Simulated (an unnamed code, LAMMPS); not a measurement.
# Molecular dynamics of glassy 61SiO2-13MgO-11CaO-15ZnO (mol %) (141 atoms), part 2 of 2

How do the atoms of glassy 61SiO2-13MgO-11CaO-15ZnO (mol %) (141 atoms) move, and what local order do they keep?

unnamed code; Kohn-Sham DFT, PBE, PAW (set soft_2), plane waves.

The cell: 33 Si, 7 Mg, 6 Ca, 8 Zn and 87 O. The quench rate of 50 K/ps is many orders above laboratory rates. The network of bonds at the start is that of the classical potential that made the cell. Sampling is at Γ alone, for a cell whose shortest periodic width is 12 Å.

So far, density (g/cm³): step 5 (local order late in the run) 2.79.

## (6) Single point at the last frame

The last frame is solved once more, with the analyses that the dynamics left out.

input.yaml reads:

```yaml
crystal:
  lattice:
    - [12.4643, 0.0, 0.0]
    - [0.0, 12.4643, 0.0]
    - [0.0, 0.0, 12.4643]
  atoms:
    - { symbol: Si, position: [0.83767, 0.57457, 0.09111] }
    - { symbol: Si, position: [0.26865, 0.22372, 0.36937] }
    - { symbol: Si, position: [0.5605, 0.87932, 0.05463] }
    - { symbol: Si, position: [0.08795, 0.21639, 0.99931] }
    - { symbol: Si, position: [0.04514, 0.32728, 0.39918] }
    - { symbol: Si, position: [0.36949, 0.89629, 0.89754] }
    - { symbol: Si, position: [0.45395, 0.36097, 0.6768] }
    - { symbol: Si, position: [0.51389, 0.08295, 0.19202] }
    - { symbol: Si, position: [0.24794, 0.88808, 0.54443] }
    - { symbol: Si, position: [0.36799, 0.43259, 0.02064] }
    - { symbol: Si, position: [0.74688, 0.63273, 0.86313] }
    - { symbol: Si, position: [0.63198, 0.69943, 0.20139] }
    - { symbol: Si, position: [0.29078, 0.79586, 0.24622] }
    - { symbol: Si, position: [0.65493, 0.2836, 0.56027] }
    - { symbol: Si, position: [0.75937, 0.87001, 0.91456] }
    - { symbol: Si, position: [0.61445, 0.9604, 0.57318] }
    - { symbol: Si, position: [0.44772, 0.80736, 0.66649] }
    - { symbol: Si, position: [0.93903, 0.01308, 0.43049] }
    - { symbol: Si, position: [0.44947, 0.5864, 0.5665] }
    - { symbol: Si, position: [0.58016, 0.48798, 0.28824] }
    - { symbol: Si, position: [0.0306, 0.4741, 0.78639] }
    - { symbol: Si, position: [0.93019, 0.26373, 0.83652] }
    - { symbol: Si, position: [0.1174, 0.5192, 0.25712] }
    - { symbol: Si, position: [0.86371, 0.6165, 0.66185] }
    - { symbol: Si, position: [0.57769, 0.47051, 0.86755] }
    - { symbol: Si, position: [0.6882, 0.52218, 0.50493] }
    - { symbol: Si, position: [0.97128, 0.71172, 0.2286] }
    - { symbol: Si, position: [0.93797, 0.90146, 0.07199] }
    - { symbol: Si, position: [0.18559, 0.9887, 0.33085] }
    - { symbol: Si, position: [0.68826, 0.27492, 0.91414] }
    - { symbol: Si, position: [0.23939, 0.66814, 0.45624] }
    - { symbol: Si, position: [0.67248, 0.2778, 0.17023] }
    [... 103 atom lines left out ...]
    - { symbol: O, position: [0.14562, 0.5845, 0.49047] }
    - { symbol: O, position: [0.85273, 0.06043, 0.34264] }
    - { symbol: O, position: [0.03769, 0.97135, 0.76176] }
    - { symbol: O, position: [0.24799, 0.73137, 0.34662] }
    - { symbol: O, position: [0.17996, 0.12826, 0.03776] }
    - { symbol: O, position: [0.90242, 0.02127, 0.10761] }
kpoints:
  mp_grid: { grid: [1, 1, 1] }
hamiltonian:
  xc: pbe
scf:
  occupations: { method: fixed }
output:
  forces: true
  stress: true
  populations: true
  dos:
    method: { smearing: { sigma: 0.1 } }
    de: 0.1
    projected: { site_lists: { Ca: [Ca], Mg: [Mg], O: [O], Si: [Si], Zn: [Zn] } }
  eigenvalues: true
  write_density: true
  write_potential: true
  volumetric_format: npy
```

The run is started by

```console
$ dft run input.yaml --threads 4 --pin off --max-ram 8192MiB --backend cpu --events-out ev --progress --plain --runs-dir out
```

Wall time 67 s (4 threads of Arm Neoverse V1, shared host); peak memory 3.1 GiB.

Read from the output:

* free energy: -121405.4994 eV
* free energy per atom: -861.0319 eV/atom
* SCF cycles: 10
* pressure: 0.5775 GPa
* r.m.s. force component: 1.206 eV/Å
* longest force: 5.599 eV/Å
* Fermi energy: 4.137 eV
* gap (highest filled to lowest empty level): 2.756 eV
* spilling of the projection: 0.01226

Neighbours are counted within 2.16 Å (O-Si), 2.50 Å (O-Zn), 2.73 Å (O-Mg), 2.98 Å (O-Ca), the cutoffs taken from the dynamics.

Length of the force by element and coordination:

```csv
element,coordination,atoms,mean length of the force (eV/Å),spread,least,most
Ca,all,6,0.918,0.544,0.219,1.83
Ca,4,1,0.219,0,0.219,0.219
Ca,5,2,0.970,0.0617,0.909,1.03
Ca,6,1,0.315,0,0.315,0.315
Ca,7,2,1.52,0.312,1.20,1.83
Mg,all,7,1.21,0.565,0.430,2.15
Mg,4,4,1.39,0.669,0.430,2.15
Mg,5,2,0.963,0.262,0.701,1.22
Mg,6,1,0.969,0,0.969,0.969
O,all,87,1.65,0.830,0.436,3.98
O,2,40,1.60,0.796,0.436,3.39
O,3,37,1.71,0.903,0.587,3.98
O,4,10,1.62,0.643,0.916,2.97
Si,all,33,2.72,1.18,1.35,5.60
Zn,all,8,0.998,0.391,0.436,1.59
Zn,4,7,1.07,0.368,0.436,1.59
Zn,5,1,0.509,0,0.509,0.509
```

Löwdin charges by element and coordination (they lack the spilled electrons, 0.077 e an atom on average):

```csv
element,coordination,atoms,mean charge (e),spread,least,most
Ca,all,6,1.76,0.0259,1.73,1.80
Ca,4,1,1.80,0,1.80,1.80
Ca,5,2,1.75,0.0114,1.74,1.76
Ca,6,1,1.78,0,1.78,1.78
Ca,7,2,1.73,0.0035,1.73,1.73
Mg,all,7,1.63,0.0206,1.59,1.66
Mg,4,4,1.64,0.0102,1.63,1.66
Mg,5,2,1.60,0.0175,1.59,1.62
Mg,6,1,1.64,0,1.64,1.64
O,all,87,-0.905,0.126,-1.31,-0.759
O,2,40,-0.804,0.0548,-1.01,-0.759
O,3,37,-0.973,0.0856,-1.08,-0.801
O,4,10,-1.06,0.133,-1.31,-0.847
Si,all,33,1.69,0.0537,1.59,1.78
Zn,all,8,1.48,0.0132,1.47,1.51
Zn,4,7,1.48,0.0137,1.47,1.51
Zn,5,1,1.47,0,1.47,1.47
```

Density of states as counts of states in windows of 1 eV (from the Fermi level), total and the larger projections:

```csv
from (eV),to (eV),total,O p,Zn d,Si p
-14,-11,0.0,0.0,0.0,0.0
-11,-10,2.0,1.3,0.0,0.1
-10,-9,16.9,11.2,0.1,0.9
-9,-8,17.3,11.7,0.2,1.4
-8,-7,27.9,19.5,1.0,3.6
-7,-6,48.0,28.1,11.6,5.7
-6,-5,81.4,37.7,33.8,5.4
-5,-4,89.3,57.7,19.6,5.6
-4,-3,93.2,77.6,6.2,3.9
-3,-2,105.0,95.1,3.2,2.3
-2,-1,84.6,78.3,2.4,1.3
-1,0,35.9,32.7,1.4,0.5
0,1,0.5,0.5,0.0,0.0
1,2,0.0,0.0,0.0,0.0
2,3,2.0,0.1,0.0,0.0
3,4,6.7,1.1,0.0,0.4
4,5,17.1,1.6,0.0,1.5
```

With fixed occupations the program's Fermi level is the highest filled level; weight inside the gap is the broadening of levels at its edges.

Between -26 and -14 eV lie 210 more states.

The stored curve holds about 812 of the 880 electrons; the rest, give or take the few that broadening carries across the Fermi level, lie in deeper levels below its range.

The levels nearest the highest filled one (over half full), pooled over k-points and spins:

```csv
level less the highest filled one (eV),occupation
-0.428,2
-0.35,2
-0.300,2
-0.193,2
-0.127,2
0,2
2.76,0
3.60,0
3.69,0
3.85,0
4.07,0
4.37,0
```

Electrostatic potential energy in the ac plane at fractional y = 0.455, with atoms of Si and Mg and Zn and O within 0.2 Å of it. With pseudopotentials it is smooth inside the atoms' cores, unlike the true potential.

Values in eV, 13 rows by 16 columns, each cell a mean:
```
  6 -17 -24   2   0  -7  -7 -26 -24  -2   5   9  11  11  11  10
  0   2   6   9  10  10   9   6 -20 -41 -11   5  10  11  10   4
-40 -17   8  10  10  10  10   4 -23 -16   2   9  11  11   9  -8
-15  -4   7  10  10  10   8   0 -21   3  10  10  10  10   9   2
  4  -3   3   8  10   5 -11   2   7   9   9   9  10  10  10   9
 -4 -41 -19   5  10   0 -24   3   8   8   3  -7   7  10  10   9
  4  -6   1   8  10  11  10  10   9   6  -2  -6   6  10  10   9
  7   7   8  10  10   9   9   6   8   6   1   4   9  10  10  10
-26 -11   5   7   4  -6  -9 -33 -11 -19  -4   6  10  10  10   8
 -4  -9  -6   4  -5 -38 -22  -1 -10 -31  -4   9  11  10   9   8
  4 -21  -2   8   5 -20 -14   8   7   1   5  11  11   2   5   6
  5 -20   0   9   7 -17 -15   8  10  11  11  11   7 -31  -8   8
  7 -13 -19   3   3 -31 -32  -4   4  10  10  10  11   8  10  10
```
Columns run along a (12.5 Å; values clipped at the 3rd and 97th percentile), rows up along c (12.5 Å). Atoms in or near the plane, at fractional coordinates: Si at (0.58, 0.87), Mg at (0.10, 0.57), Zn at (0.13, 0.99), O at (0.85, 0.12), O at (0.09, 0.14), O at (0.39, 0.60), O at (0.52, 0.76), O at (0.49, 0.96).

Valence density in the ac plane at fractional y = 0.455, with atoms of Si and Mg and Zn and O within 0.2 Å of it. It is the smooth field of the valence electrons, not physical close to the nuclei.

Ten steps, logarithmic in the rise over the least value, from '0' (0 e/Å³) to '9' (18 e/Å³), each cell a mean:
```
01379842244432257764100000000000000
01134421233321236654212221000000011
11111100011100012332123432100001232
22111000000000001222123332000001333
21121100000000002455321110000001223
11233210000000014677420000000000112
22333210000000013565310000000000112
21222210000011222222100000000000112
11122100000145542100000011000000011
01687200000257753100001233210000000
02798300000145542000012355310000000
01243100000011210000011343210000000
00000000000000000000001222100000000
01100000000000011000012321000000000
23321000000001244321123442100000001
57642111221112467642123432000000013
67642123443212466532122210000000013
34432122333211233222232100000000001
12233211112233211112344210000000000
13565310002466420001343210012332100
14777410002577520000111100025775210
12454210001355420000000000125775210
01233311011222221110000000012432100
01368742123321234542000000000110000
```
Columns run along a (12.5 Å), rows up along c (12.5 Å). Atoms in or near the plane, at fractional coordinates: Si at (0.58, 0.87), Mg at (0.10, 0.57), Zn at (0.13, 0.99), O at (0.85, 0.12), O at (0.09, 0.14), O at (0.39, 0.60), O at (0.52, 0.76), O at (0.49, 0.96).

Mean Löwdin charges: Ca +1.76, Mg +1.63, O -0.90, Si +1.69, Zn +1.48 e (they miss 1.2 % of the electrons, so they add up to more than the cell's charge).

Local excerpt of 10 atoms (numbers count through the whole input) about O84, whose charge lies farthest from its element's mean; x, y, z are measured from there.

```csv
atom,x,y,z,distance (Å),bonds,Löwdin charge (e),Fx,Fy,Fz (eV/Å)
O84,0.00,0.00,0.00,0.00,4,-1.31,0.29,-0.55,-0.98
Zn47,0.23,1.75,0.45,1.82,4,1.48,-0.63,1.11,0.15
Mg39,-1.54,-0.73,-1.22,2.09,5,1.59,0.78,-0.05,0.95
Ca45,-0.21,-1.46,1.62,2.19,7,1.73,0.10,-0.81,-1.64
Ca41,2.04,-0.57,-1.27,2.47,7,1.73,-1.16,-0.31,0.09
O68,-0.01,-1.99,-1.79,2.68,3,-0.99,0.73,-1.43,-1.27
O105,2.19,1.91,-0.04,2.91,4,-0.97,-0.91,-2.00,0.18
O97,2.12,-1.62,1.23,2.93,4,-1.05,0.39,0.83,-0.07
O76,-2.33,0.30,1.77,2.94,4,-0.85,-0.48,-0.94,0.40
O138,-2.00,-2.22,0.07,2.99,4,-1.29,-0.81,0.51,-0.55
```

The column of bonds counts only the pairs O-Si within 2.16 Å, O-Zn within 2.50 Å, O-Mg within 2.73 Å, O-Ca within 2.98 Å; other neighbours, such as metal atoms beside each other in a compound, aren't counted, and periodic images can show an atom twice.

## (7) Results

| Quantity | Value |
| --- | --- |
| mean temperature, second half | 611.7 K |
| temperature swing, second half | 17.19 K |
| mean pressure, second half | 0.8334 GPa |
| slope of the conserved energy against time, by least squares | 0.0448 meV/atom/ps |
| free energy per atom | -861.0319 eV/atom |
| pressure | 0.5775 GPa |
| r.m.s. force component | 1.206 eV/Å |
| gap (highest filled to lowest empty level) | 2.756 eV |
| wall time of the 3 DFT runs | 44 min |

What this shows: Over the second half of 110 fs the temperature averages 612 K with swings of 17 K r.m.s. The conserved energy stays within 0.088 meV/atom, peak to peak. The count of bonds goes from 225 in the first frame to 231 in the last, by one set of cutoffs: 2 pairs passed out of them and 8 came within. The run spans 0.11 ps, too short for its means to be equilibrium values. Counting bonds as in the table, 33 % of Ca atoms have 5 and as many 7, 57 % of Mg atoms have 4, 46 % of O atoms have 2 and all Si atoms have 4 bonded neighbours. Counting bonds to Si alone, not to Zn, 54 % of the oxygens join two of these atoms and 44 % one; 2 % join none. The highest filled and lowest empty levels differ by 2.76 eV (at Γ alone); a semilocal functional tends to put such gaps too low. In a disordered cell it changes from sample to sample, and tail or defect levels can set it.

**Limits.** The starting topology of bonds comes from the classical model; in DFT 2 of its 225 bonded pairs passed out of the cutoffs and 8 came within them. The pressure of a single frame lacks the kinetic term, about 0.61 GPa here.

[Logs are printed without paths, hosts, clocks, repeated set-up lines and the standing remarks that a program may print on its own settings, such as how far it seeks lower states.]

[Hosts, paths, dates, database ids (printed as entryN), source tags and the programs' standing remarks are cut or masked in the printed files.]
